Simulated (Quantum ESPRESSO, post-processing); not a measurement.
# Thickness dependence of 1T-TiSe2, part 4 of 7

Aim: screening, gap and ionisation potential of 1T-TiSe2 against the number of layers.

Quantum ESPRESSO 7.5; plane-wave DFT, PBE, GBRV ultrasoft pseudopotentials.

So far. Step 6 (Self-consistent run, 1 layer: field −0.1 V/Å): By band count these two levels touch or overlap: there is no gap, and they are no band edges. Step 7 (Electrostatic potential, 1 layer): The slope in the vacuum is 0.100 eV/Å for an applied 0.10 V/Å, as it should be.

## 8. Band structure, 1 layer: no field

The density is frozen and the levels are solved along a path.

Input file n1.f0.bands.in:

```
&control
  prefix = 'n1.f0.bands'
  outdir = './out'
  pseudo_dir = './pseudo'
  calculation = 'bands'
  tefield = .true.
  dipfield = .true.
/
&system
  ibrav = 0
  nat = 3
  ntyp = 2
  ecutwfc = 40
  ecutrho = 200
  occupations = 'smearing'
  smearing = 'fd'
  degauss = 0.004
  edir = 3
  emaxpos = 0.97
  eopreg = 0.04
  eamp = 0.0
  nbnd = 16
/
&electrons
  conv_thr = 1e-07
  mixing_beta = 0.4
  electron_maxstep = 120
  mixing_mode = 'local-TF'
/
ATOMIC_SPECIES
  Se  78.9710  se_pbe_v1.uspp.F.UPF
  Ti  47.8670  ti_pbe_v1.4.uspp.F.UPF
CELL_PARAMETERS angstrom
  3.48344940900000 0.00000000000000 0.00000000000000
  -1.74172470500000 3.01675568100000 0.00000000000000
  0.00000000000000 0.00000000000000 20.40493759100000
ATOMIC_POSITIONS crystal
  Se  0.666666666700 0.333333333300 0.423305890600
  Ti  0.000000000000 0.000000000000 0.500000000000
  Se  0.333333333300 0.666666666700 0.576694109400
K_POINTS crystal_b
4
  0.0000000000 0.0000000000 0.0000000000 12
  0.5000000000 0.0000000000 0.0000000000 12
  0.3333333333 0.3333333333 0.0000000000 12
  0.0000000000 0.0000000000 0.0000000000 1
```

On the command line:

```
cp -r out/n1.f0.save out/n1.f0.bands.save
cp out/n1.f0.xml out/n1.f0.bands.xml
OMP_NUM_THREADS=1 mpirun -n 4 pw.x -nk 4 -in n1.f0.bands.in > n1.f0.bands.out
```

The program printed:

```text
[banner, memory and clock lines left out]
Program PWSCF v.7.5 starts

          URL

     Presently no symmetry can be used with electric field

     Atomic positions and unit cell read from directory:
     ./out/n1.f0.bands.save/

     G-vector sticks info

     bravais-lattice index     =            0
     lattice parameter (alat)  =       6.5828  a.u.
     unit-cell volume          =    1447.0433 (a.u.)^3
     number of atoms/cell      =            3
     number of atomic types    =            2
     number of electrons       =        24.00
     number of Kohn-Sham states=           16
     kinetic-energy cutoff     =      40.0000  Ry
     charge density cutoff     =     200.0000  Ry
     Exchange-correlation=  SLA  PW   PBX  PBC
                           (   1   4   3   4   0   0   0)

     celldm(1)=   6.582765  celldm(2)=   0.000000  celldm(3)=   0.000000
     celldm(4)=   0.000000  celldm(5)=   0.000000  celldm(6)=   0.000000

     crystal axes: (cart. coord. in units of alat)
               a(1) = (   1.000000   0.000000   0.000000 )
               a(2) = (  -0.500000   0.866025   0.000000 )
               a(3) = (   0.000000   0.000000   5.857682 )

     reciprocal axes: (cart. coord. in units 2 pi/alat)
               b(1) = (  1.000000  0.577350 -0.000000 )
               b(2) = (  0.000000  1.154701  0.000000 )
               b(3) = (  0.000000 -0.000000  0.170716 )

     PseudoPot. # 1 for Se read from file:
     ./pseudo/se_pbe_v1.uspp.F.UPF
     Pseudo is Ultrasoft + core correction, Zval =  6.0
     Generated by new atomic code, or converted to UPF format
     Using radial grid of  877 points,  6 beta functions with:
                l(1) =   0
                l(2) =   0
                l(3) =   1
                l(4) =   1
                l(5) =   2
                l(6) =   2
     Q(r) pseudized with  8 coefficients,  rinner =    1.300   1.300   1.300
                                                       1.300   1.300

     PseudoPot. # 2 for Ti read from file:
     ./pseudo/ti_pbe_v1.4.uspp.F.UPF
     Pseudo is Ultrasoft + core correction, Zval = 12.0
     Generated by new atomic code, or converted to UPF format
     Using radial grid of  851 points,  6 beta functions with:
                l(1) =   0
                l(2) =   0
                l(3) =   1
                l(4) =   1
                l(5) =   2
                l(6) =   2
     Q(r) pseudized with  6 coefficients,  rinner =    1.000   1.000   1.000
                                                       1.000   1.000

     atomic species   valence    mass     pseudopotential
     Se                6.00    78.97100     Se( 1.00)
     Ti               12.00    47.86700     Ti( 1.00)

     No symmetry found

   Cartesian axes

     site n.     atom                  positions (alat units)
         1        Se     tau(   1) = (   0.5000000   0.2886751   2.4795911  )
         2        Ti     tau(   2) = (   0.0000000   0.0000000   2.9288408  )
         3        Se     tau(   3) = (  -0.0000000   0.5773503   3.3780905  )

     number of k points=    37  Fermi-Dirac smearing, width (Ry)=  0.0040
                       cart. coord. in units 2pi/alat
        k(    1) = (   0.0000000   0.0000000   0.0000000), wk =   0.0540541
        k(    2) = (   0.0416667   0.0240563   0.0000000), wk =   0.0540541
        k(    3) = (   0.0833333   0.0481125   0.0000000), wk =   0.0540541
        k(    4) = (   0.1250000   0.0721688   0.0000000), wk =   0.0540541
        k(    5) = (   0.1666667   0.0962250   0.0000000), wk =   0.0540541
        k(    6) = (   0.2083333   0.1202813   0.0000000), wk =   0.0540541
        k(    7) = (   0.2500000   0.1443376   0.0000000), wk =   0.0540541
        k(    8) = (   0.2916667   0.1683938   0.0000000), wk =   0.0540541
        k(    9) = (   0.3333333   0.1924501   0.0000000), wk =   0.0540541
        k(   10) = (   0.3750000   0.2165064   0.0000000), wk =   0.0540541
        k(   11) = (   0.4166667   0.2405626   0.0000000), wk =   0.0540541
        k(   12) = (   0.4583333   0.2646189   0.0000000), wk =   0.0540541
        k(   13) = (   0.5000000   0.2886751   0.0000000), wk =   0.0540541
        k(   14) = (   0.4861111   0.3127314   0.0000000), wk =   0.0540541
        k(   15) = (   0.4722222   0.3367877   0.0000000), wk =   0.0540541
        k(   16) = (   0.4583333   0.3608439   0.0000000), wk =   0.0540541
        k(   17) = (   0.4444444   0.3849002   0.0000000), wk =   0.0540541
        k(   18) = (   0.4305556   0.4089564   0.0000000), wk =   0.0540541
        k(   19) = (   0.4166667   0.4330127   0.0000000), wk =   0.0540541
        k(   20) = (   0.4027778   0.4570690   0.0000000), wk =   0.0540541
        k(   21) = (   0.3888889   0.4811252   0.0000000), wk =   0.0540541
        k(   22) = (   0.3750000   0.5051815   0.0000000), wk =   0.0540541
        k(   23) = (   0.3611111   0.5292377   0.0000000), wk =   0.0540541
        k(   24) = (   0.3472222   0.5532940   0.0000000), wk =   0.0540541
        k(   25) = (   0.3333333   0.5773503   0.0000000), wk =   0.0540541
        k(   26) = (   0.3055556   0.5292377   0.0000000), wk =   0.0540541
        k(   27) = (   0.2777778   0.4811252   0.0000000), wk =   0.0540541
        k(   28) = (   0.2500000   0.4330127   0.0000000), wk =   0.0540541
        k(   29) = (   0.2222222   0.3849002   0.0000000), wk =   0.0540541
        k(   30) = (   0.1944444   0.3367877   0.0000000), wk =   0.0540541
        k(   31) = (   0.1666667   0.2886751   0.0000000), wk =   0.0540541
        k(   32) = (   0.1388889   0.2405626   0.0000000), wk =   0.0540541
        k(   33) = (   0.1111111   0.1924501   0.0000000), wk =   0.0540541
        k(   34) = (   0.0833333   0.1443376   0.0000000), wk =   0.0540541
        k(   35) = (   0.0555556   0.0962250   0.0000000), wk =   0.0540541
        k(   36) = (   0.0277778   0.0481125   0.0000000), wk =   0.0540541
        k(   37) = (   0.0000000   0.0000000   0.0000000), wk =   0.0540541

     Dense  grid:    69143 G-vectors     FFT dimensions: (  30,  30, 180)

     Smooth grid:    49397 G-vectors     FFT dimensions: (  27,  27, 160)

     The potential is recalculated from file :
     ./out/n1.f0.bands.save/charge-density

     negative rho (up, down):  4.314E-03 0.000E+00

     Adding external electric field

     Computed dipole along edir(3) :
        Dipole               -0.0000 Ry au,         -0.0001 Debye
        Dipole field         -0.0000 Ry au,

        Potential amp.        0.0000 Ry
        Total length         37.0174 bohr

     Starting wfcs are   18 randomized atomic wfcs

     Band Structure Calculation
     Davidson diagonalization with overlap

     ethr =  4.17E-10,  avg # of iterations = 46.1

     End of band structure calculation

          k = 0.0000 0.0000 0.0000 (  6293 PWs)   bands (ev):

   -58.8366 -35.0674 -35.0476 -35.0476 -15.0432 -14.1316  -5.9073  -3.3837
    -3.3837  -2.8385  -0.7728  -0.7728  -0.6860  -0.6860  -0.5119   2.2992

          k = 0.0417 0.0241 0.0000 (  6247 PWs)   bands (ev):

   -58.8364 -35.0671 -35.0493 -35.0480 -15.0238 -14.1219  -5.8832  -3.5122
    -3.3785  -2.7317  -1.1026  -1.0056  -0.6445  -0.4638  -0.3500   2.1789

          k = 0.0833 0.0481 0.0000 (  6241 PWs)   bands (ev):

   -58.8360 -35.0660 -35.0545 -35.0492 -14.9660 -14.0932  -5.8118  -3.7649
    -3.3642  -2.5489  -1.6135  -1.2740  -0.6687  -0.2282  -0.1605   1.8989

          k = 0.1250 0.0722 0.0000 (  6233 PWs)   bands (ev):

   -58.8352 -35.0643 -35.0625 -35.0510 -14.8719 -14.0469  -5.6956  -4.0450
    -3.3450  -2.4092  -2.1950  -1.5286  -0.7180  -0.0303  -0.0138   1.5938

          k = 0.1667 0.0962 0.0000 (  6201 PWs)   bands (ev):

   -58.8343 -35.0733 -35.0618 -35.0534 -14.7448 -13.9852  -5.5399  -4.3258
    -3.3275  -2.8513  -2.3035  -1.7564  -0.7932   0.1054   0.1168   1.3662

          k = 0.2083 0.1203 0.0000 (  6197 PWs)   bands (ev):

   -58.8332 -35.0855 -35.0591 -35.0562 -14.5897 -13.9113  -5.3548  -4.5966
    -3.4755  -3.3206  -2.3191  -1.9460  -0.8947   0.2029   0.2075   1.2822

          k = 0.2500 0.1443 0.0000 (  6179 PWs)   bands (ev):

   -58.8320 -35.0987 -35.0592 -35.0562 -14.4136 -13.8291  -5.1708  -4.8469
    -4.0496  -3.3326  -2.4279  -2.0887  -1.0091   0.2470   0.2843   1.3525

          k = 0.2917 0.1684 0.0000 (  6170 PWs)   bands (ev):

   -58.8309 -35.1118 -35.0622 -35.0533 -14.2259 -13.7436  -5.2044  -4.9568
    -4.4580  -3.3667  -2.6083  -2.1824  -1.1155   0.2503   0.3602   1.5354

          k = 0.3333 0.1925 0.0000 (  6170 PWs)   bands (ev):

   -58.8298 -35.1240 -35.0650 -35.0506 -14.0386 -13.6604  -5.5240  -5.0821
    -4.4677  -3.4175  -2.8176  -2.2341  -1.2031   0.2350   0.4335   1.7764

          k = 0.3750 0.2165 0.0000 (  6164 PWs)   bands (ev):

   -58.8288 -35.1345 -35.0674 -35.0483 -13.8671 -13.5853  -5.8839  -5.2485
    -4.2991  -3.4734  -3.0094  -2.2572  -1.2717   0.2151   0.4982   2.0257

          k = 0.4167 0.2406 0.0000 (  6158 PWs)   bands (ev):

   -58.8281 -35.1425 -35.0692 -35.0465 -13.7287 -13.5238  -6.1860  -5.3642
    -4.1483  -3.5222  -3.1464  -2.2646  -1.3233   0.1984   0.5467   2.1490

          k = 0.4583 0.2646 0.0000 (  6142 PWs)   bands (ev):

   -58.8276 -35.1475 -35.0704 -35.0454 -13.6398 -13.4816  -6.3825  -5.4314
    -4.0606  -3.5550  -3.2144  -2.2658  -1.3568   0.1881   0.5752   2.1663

          k = 0.5000 0.2887 0.0000 (  6138 PWs)   bands (ev):

   -58.8275 -35.1492 -35.0708 -35.0450 -13.6096 -13.4660  -6.4505  -5.4535
    -4.0347  -3.5665  -3.2314  -2.2657  -1.3687   0.1847   0.5843   2.1723

          k = 0.4861 0.3127 0.0000 (  6138 PWs)   bands (ev):

   -58.8275 -35.1490 -35.0713 -35.0450 -13.6065 -13.4648  -6.4418  -5.4505
    -4.0319  -3.5819  -3.2278  -2.3461  -1.3092   0.1860   0.5800   2.1358

          k = 0.4722 0.3368 0.0000 (  6156 PWs)   bands (ev):

   -58.8274 -35.1482 -35.0727 -35.0449 -13.5973 -13.4612  -6.4157  -5.4418
    -4.0242  -3.6234  -3.2217  -2.5423  -1.1735   0.1905   0.5670   2.0388

          k = 0.4583 0.3608 0.0000 (  6168 PWs)   bands (ev):

   -58.8273 -35.1469 -35.0751 -35.0447 -13.5824 -13.4554  -6.3725  -5.4279
    -4.0137  -3.6810  -3.2222  -2.7930  -1.0154   0.1987   0.5457   1.9081

          k = 0.4444 0.3849 0.0000 (  6166 PWs)   bands (ev):

   -58.8272 -35.1452 -35.0783 -35.0444 -13.5624 -13.4477  -6.3124  -5.4095
    -4.0060  -3.7464  -3.2360  -3.0627  -0.8585   0.2113   0.5162   1.7700

          k = 0.4306 0.4090 0.0000 (  6162 PWs)   bands (ev):

   -58.8271 -35.1430 -35.0823 -35.0441 -13.5384 -13.4386  -6.2359  -5.3879
    -4.0147  -3.8131  -3.3224  -3.2661  -0.7097   0.2278   0.4792   1.6437

          k = 0.4167 0.4330 0.0000 (  6166 PWs)   bands (ev):

   -58.8270 -35.1404 -35.0869 -35.0438 -13.5114 -13.4285  -6.1436  -5.3646
    -4.0744  -3.8765  -3.5287  -3.3121  -0.5707   0.2461   0.4355   1.5427

          k = 0.4028 0.4571 0.0000 (  6170 PWs)   bands (ev):

   -58.8268 -35.1374 -35.0919 -35.0435 -13.4830 -13.4180  -6.0360  -5.3416
    -4.2276  -3.9329  -3.6332  -3.3706  -0.4412   0.2619   0.3864   1.4763

          k = 0.3889 0.4811 0.0000 (  6158 PWs)   bands (ev):

   -58.8267 -35.1340 -35.0972 -35.0431 -13.4548 -13.4079  -5.9141  -5.3212
    -4.4491  -3.9793  -3.6566  -3.4360  -0.3210   0.2706   0.3339   1.4503

          k = 0.3750 0.5052 0.0000 (  6162 PWs)   bands (ev):

   -58.8265 -35.1303 -35.1026 -35.0428 -13.4289 -13.3988  -5.7787  -5.3057
    -4.6876  -4.0140  -3.6475  -3.5010  -0.2113   0.2687   0.2809   1.4660

          k = 0.3611 0.5292 0.0000 (  6168 PWs)   bands (ev):

   -58.8264 -35.1263 -35.1080 -35.0426 -13.4074 -13.3917  -5.6311  -5.2969
    -4.9170  -4.0366  -3.6300  -3.5573  -0.1160   0.2332   0.2561   1.5199

          k = 0.3472 0.5533 0.0000 (  6168 PWs)   bands (ev):

   -58.8264 -35.1222 -35.1131 -35.0424 -13.3924 -13.3873  -5.4725  -5.2956
    -5.1249  -4.0483  -3.6153  -3.5961  -0.0463   0.2028   0.2352   1.6045

          k = 0.3333 0.5774 0.0000 (  6180 PWs)   bands (ev):

   -58.8264 -35.1178 -35.1178 -35.0424 -13.3864 -13.3862  -5.3075  -5.3015
    -5.3013  -4.0517  -3.6099  -3.6097  -0.0215   0.2093   0.2093   1.7103

          k = 0.3056 0.5292 0.0000 (  6173 PWs)   bands (ev):

   -58.8265 -35.1253 -35.1087 -35.0427 -13.4083 -13.3975  -5.5601  -5.3253
    -4.9468  -4.0381  -3.6438  -3.5477  -0.0722   0.1537   0.2959   1.4951

          k = 0.2778 0.4811 0.0000 (  6175 PWs)   bands (ev):

   -58.8268 -35.1295 -35.0995 -35.0435 -13.4849 -13.4296  -5.6601  -5.3437
    -4.5761  -3.9830  -3.7520  -3.3822  -0.1522   0.1018   0.3669   1.3302

          k = 0.2500 0.4330 0.0000 (  6173 PWs)   bands (ev):

   -58.8275 -35.1296 -35.0905 -35.0451 -13.6178 -13.4838  -5.5986  -5.3303
    -4.2262  -3.9203  -3.8649  -3.1505  -0.2497   0.0554   0.4131   1.2333

          k = 0.2222 0.3849 0.0000 (  6179 PWs)   bands (ev):

   -58.8284 -35.1256 -35.0820 -35.0473 -13.7984 -13.5585  -5.3897  -5.2676
    -4.2092  -3.8372  -3.6755  -2.8846  -0.3697   0.0133   0.4620   1.1934

          k = 0.1944 0.3368 0.0000 (  6171 PWs)   bands (ev):

   -58.8296 -35.1176 -35.0742 -35.0501 -14.0103 -13.6487  -5.1480  -5.0904
    -4.4191  -3.5697  -3.4172  -2.6135  -0.4886  -0.0212   0.4937   1.2181

          k = 0.1667 0.2887 0.0000 (  6179 PWs)   bands (ev):

   -58.8309 -35.1064 -35.0673 -35.0533 -14.2347 -13.7477  -4.9884  -4.9714
    -4.3384  -3.3656  -3.1007  -2.3706  -0.5776  -0.0365   0.4619   1.3361

          k = 0.1389 0.2406 0.0000 (  6195 PWs)   bands (ev):

   -58.8323 -35.0933 -35.0615 -35.0565 -14.4534 -13.8475  -5.1914  -4.7429
    -3.8764  -3.2156  -2.7489  -2.1902  -0.6262  -0.0203   0.3648   1.5358

          k = 0.1111 0.1925 0.0000 (  6177 PWs)   bands (ev):

   -58.8336 -35.0796 -35.0605 -35.0559 -14.6514 -13.9405  -5.4251  -4.4710
    -3.4661  -2.9567  -2.4338  -2.0558  -0.6424   0.0055   0.2304   1.5106

          k = 0.0833 0.1443 0.0000 (  6233 PWs)   bands (ev):

   -58.8348 -35.0669 -35.0632 -35.0524 -14.8167 -14.0200  -5.6275  -4.1672
    -3.3630  -2.3901  -2.3605  -1.7907  -0.6416  -0.0373   0.0768   1.5735

          k = 0.0556 0.0962 0.0000 (  6245 PWs)   bands (ev):

   -58.8358 -35.0655 -35.0566 -35.0497 -14.9407 -14.0807  -5.7804  -3.8483
    -3.3627  -2.4958  -1.7478  -1.4248  -0.6361  -0.1944  -0.0976   1.8290

          k = 0.0278 0.0481 0.0000 (  6265 PWs)   bands (ev):

   -58.8364 -35.0669 -35.0499 -35.0481 -15.0173 -14.1187  -5.8752  -3.5471
    -3.3770  -2.7041  -1.1628  -1.0640  -0.6351  -0.4340  -0.3149   2.1448

          k = 0.0000 0.0000 0.0000 (  6293 PWs)   bands (ev):

   -58.8366 -35.0674 -35.0476 -35.0476 -15.0432 -14.1316  -5.9073  -3.3837
    -3.3837  -2.8385  -0.7728  -0.7728  -0.6860  -0.6860  -0.5119   2.2992

     XML data file, pseudopotentials, collected wavefunctions

                                        0.00s GPU  (     517 calls)
```

Run time: 23 s. Hardware: 4 MPI ranks of Arm Neoverse V1, shared host; peak memory 0.3 GiB; 91 s of CPU time.

This step gave:

```
dipole along the normal              : -2.08e-5 e·Å
valence top, on the run's zero       : -0.7728 eV
conduction bottom, on the run's zero : -1.369 eV
```

Band numbers count within the set of bands kept for display. The electronic bands at the labelled points (eV, zero at the Fermi level; # counts the bands kept):

| point | #3 | #4 | #5 | #6 | #7 | #8 | #9 | #10 |
| --- | --- | --- | --- | --- | --- | --- | --- | --- |
| Γ | -2.07 | -1.52 | 0.54 | 0.54 | 0.63 | 0.63 | 0.80 | 3.61 |
| halfway | -2.73 | -2.02 | -1.11 | -0.77 | 0.31 | 1.56 | 1.60 | 2.67 |
| M | -2.72 | -2.25 | -1.92 | -0.95 | -0.05 | 1.50 | 1.90 | 3.49 |
| halfway | -2.76 | -2.56 | -2.21 | -2.00 | 0.74 | 1.56 | 1.75 | 2.86 |
| K | -3.99 | -2.74 | -2.29 | -2.29 | 1.29 | 1.52 | 1.52 | 3.03 |
| halfway | -3.02 | -2.05 | -1.79 | -1.05 | 0.74 | 1.28 | 1.78 | 2.65 |
| Γ | -2.07 | -1.52 | 0.54 | 0.54 | 0.63 | 0.63 | 0.80 | 3.61 |

The electronic bands as a text plot (rows in eV, shown from -5.1 to 2.5 only):

```
    2.3 |                                       **
    2.0 |                  *****
    1.7 |         *********     ********  **************
    1.4 |    *****    *************    *********************
    1.1 | ***                        ***    ******          ****
    0.8 |****                     ***             ***************
    0.4 |*** *******            **                              *
    0.1 | ***       *******   **                              **
   -0.2 |   ***            ***                              **
   -0.5 |      ***                                        ****
   -0.8 |    **** ************                        ****
   -1.2 |   ***  *****        **                  ****  ******
   -1.5 |***   **     **        *               **    **      ***
   -1.8 |               **********            **    ******
   -2.1 |**********************   ******  ****    ****  *********
   -2.4 |   *                  *******************    **    **
   -2.7 |    **   **     *************************        **
   -3.1 |      **   *****           **        **  ****  **
   -3.4 |        ***                  *     **        **
   -3.7 |         ******               ** **      ****
   -4.0 |        *  **  **************************    ****
   -4.3 |   *****     **              **  ******          ****
   -4.7 |***            *           **                        ***
   -5.0 |                ***********
         Γ                   M           K                      Γ
```

By band count these two levels touch or overlap: there is no gap, and they are no band edges.

## 9. Polarisability from the dipole between 0 and 0.1 V/A, 1 layer

This step gave:

* change of slope in the vacuum: 0.09999 eV/Å
* polarisability a cell: 4.488 Å³
* sheet polarisability 4πα/A: 5.367 Å

Table of change of the potential energy, second field less first by z:

z (Å), change of the potential energy, second field less first (eV) and a bar from the least value:
```
        0     -0.376 #######
        1     -0.652 
        2     -0.552 ##
        3     -0.452 #####
        4     -0.352 #######
        5     -0.252 #########
        6     -0.153 ############
        7     -0.063 ##############
        8     -0.012 ###############
        9     -0.003 ###############
       10     -0.001 ###############
       11      0.003 ################
       12      0.006 ################
       13      0.035 ################
       14      0.115 ##################
       15      0.212 #####################
       16      0.312 #######################
       17      0.412 #########################
       18      0.512 ############################
       19      0.612 ##############################
       20      0.330 #######################
```

(Part 4 of 7 ends here.)

[Logs are printed without paths, hosts, clocks, repeated set-up lines and the standing remarks that a program may print on its own settings, such as how far it seeks lower states.]

[Hosts, paths, dates, database ids (printed as entryN), source tags and the programs' standing remarks are cut or masked in the printed files.]

[Maps of the electrostatic potential energy from the unnamed code leave out the sawtooth potential of an applied field or a dipole correction, so their vacuum need not be flat; planar profiles and work functions include it.]
